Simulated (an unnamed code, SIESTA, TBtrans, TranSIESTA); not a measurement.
# Tunnelling through CaO(001) between Pb(100) leads: a fit and a prediction

The table gives the conductance of members of one series, with one more withheld. Fit G = G_c exp(−β n) to the rows shown, and predict the conductance at n = 6.

How it was computed: SIESTA 5.4.2 with TranSIESTA and TBtrans: numerical atomic orbitals, PseudoDojo norm-conserving files converted to PSML, energy shift 0.01 Ry unless named, half-infinite leads by self-energies, 300 K. The conductance is the thermal mean of T(E) in units of G0 = 2e²/h for one cell. Level: PBE, DZP, open boundaries; geometries as built. T(E) is on a 14x14 transverse mesh. The cell's area is 12.65 Å². Thinner members, which still pass over a fifth of the lead's channels, are left out.

What came out:

| n (layers) | G (G0) | ln G | RA (Ω µm²) |
| --- | --- | --- | --- |
| 2 | 0.09670 | −2.336 | 0.0169 |
| 3 | 0.02426 | −3.719 | 0.0673 |
| 4 | 0.005120 | −5.275 | 0.319 |
| 5 | 0.001369 | −6.594 | 1.19 |
| 7 | 1.188e−4 | −9.038 | 13.7 |

**Reading.** Least squares on ln G over 5 rows: Σn = 21, Σn² = 103, Σ ln G = −26.962, Σ n ln G = −133.164. The slope is (5 × −133.164 − 21 × −26.962) / (5 × 103 − 21²) = −1.346, so β = 1.346 per layer, and ln G_c = 0.262. The span of the barrier's atoms grows by 2.35 Å per layer, so β is 0.57 per Å and the amplitude decays with κ = β/2 = 0.29 Å⁻¹. The rows lie within a factor of 1.16 of the line. At n = 6 the fit gives exp(0.262 − 1.346 × 6) = 4.03e−4 G0. The run that was withheld gave 3.99e−4 G0, so the prediction is 1 % high, within the scatter of the other rows.

**Limits.** Semilocal functionals give too small a gap, so real barriers decay faster as a rule. One termination; the basis was not enlarged beyond DZP; the film is strained to the lead's lattice; no defects, disorder or spin-orbit coupling. This form is given only to series whose shown rows lie within a factor of 1.65 of a line, with slopes between neighbours within a factor of 1.6 and one mesh throughout; the size of the miss is not tested, but a member that had flattened out under 2e-5 G0 would have been cut before. Of the 1065 sessions of this class, the number left out whole is 284, for an early edition of the runs, faulty files, no convergence, a gapped lead or one at a band edge, G over 15 % from T(E_F), a Fermi level near vacuum, forces over 9 eV/Å or a relaxation far from its end, over 0.1 electron out of balance, couplings past the next layer or a poor join to the electrodes, a rerun that disagreed, or no guest. 242 sessions, partly the same, have records that are kept apart from joined tables.

Measured cost of this study's runs, whether or not they are used above (PBE, k-mesh 8×8×2, basis DZP, transverse mesh 14×14), all on 4 MPI ranks of Intel Xeon at 2.60GHz (Ice Lake), shared host:

| program | run | formula | atoms | runs | wall time |
| --- | --- | --- | --- | --- | --- |
| TBtrans | transmission | CaPb13O | 15 | 1 | 42 s |
| SIESTA | SCF | Pb | 4 | 6 | 10 s each |
| TranSIESTA | SCF | CaPb6O | 16 | 1 | 3.1 min |
| TBtrans | transmission | CaPb6O | 16 | 1 | 41 s |
| TranSIESTA | SCF | Ca3Pb13O3 | 19 | 1 | 4.5 min |
| TBtrans | transmission | Ca3Pb13O3 | 19 | 1 | 42 s |
| TranSIESTA | SCF | CaPb3O | 20 | 1 | 4.8 min |
| TBtrans | transmission | CaPb3O | 20 | 1 | 43 s |
| TranSIESTA | SCF | Ca5Pb13O5 | 23 | 1 | 4.6 min |
| TBtrans | transmission | Ca5Pb13O5 | 23 | 1 | 44 s |
| TranSIESTA | SCF | CaPb2O | 24 | 1 | 9.9 min |
| TBtrans | transmission | CaPb2O | 24 | 1 | 44 s |
| TranSIESTA | SCF | Ca7Pb13O7 | 27 | 1 | 4.9 min |
| TBtrans | transmission | Ca7Pb13O7 | 27 | 1 | 47 s |

Each time is that of one step. Some steps read the files of earlier runs, which need not all be listed here.
